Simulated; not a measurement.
# Calculated records

## How Cr(100) screens a field

The cell holds 7 atoms: 7 Cr. Cell: a = 2.880 Å, b = 2.880 Å, c = 26.640 Å, α = 90.0°, β = 90.0°, γ = 90.0°. Vacuum lies along c.

```
method                                       : plane-wave DFT, LDA, built-in PAW (and 1 further level or step)
program                                      : unnamed code
settings of one run                          : cutoff 420 eV, 18×18×1 k-mesh, Fermi-Dirac occupations, smearing width 0.1 eV, collinear spin, metal Cr, face 100, 7 layers, starting moments 2 -2 2 -2 2 -2 2 μB
cost                                         : 10 runs, 27 min in all on 4 threads of Arm Neoverse V1, shared host (the runs of this entry)
notes                                        : The run is spin-polarised, with a total moment of -3.89 μB a cell (absolute 10.31). The program’s warnings: xc potential rough in thin density. The atoms are held at bulk positions with the tabulated experimental lattice constant.
work function                                : 4.02 eV
image plane, upper face                      : 1.90 Å
induced electrons on the upper face over ε₀E : -0.999
equivalent conductor thickness p/(ε₀AE)      : 12.4 Å
inner field over outer field                 : -4.1e-4
```

The induced charge has its centre 1.90 Å outside the outermost atoms; this is the plane from which a capacitor's gap or an image potential counts. The equivalent conductor thickness exceeds the distance between the outer atoms by 3.80 Å, about the sum of the two image-plane distances.

[Logs are printed without paths, hosts, clocks, repeated set-up lines and the standing remarks that a program may print on its own settings, such as how far it seeks lower states.]

[Hosts, paths, dates, database ids (printed as entryN), source tags and the programs' standing remarks are cut or masked in the printed files.]

[Maps of the electrostatic potential energy from the program leave out the sawtooth potential of an applied field or a dipole correction, so their vacuum need not be flat; planar profiles and work functions include it.]
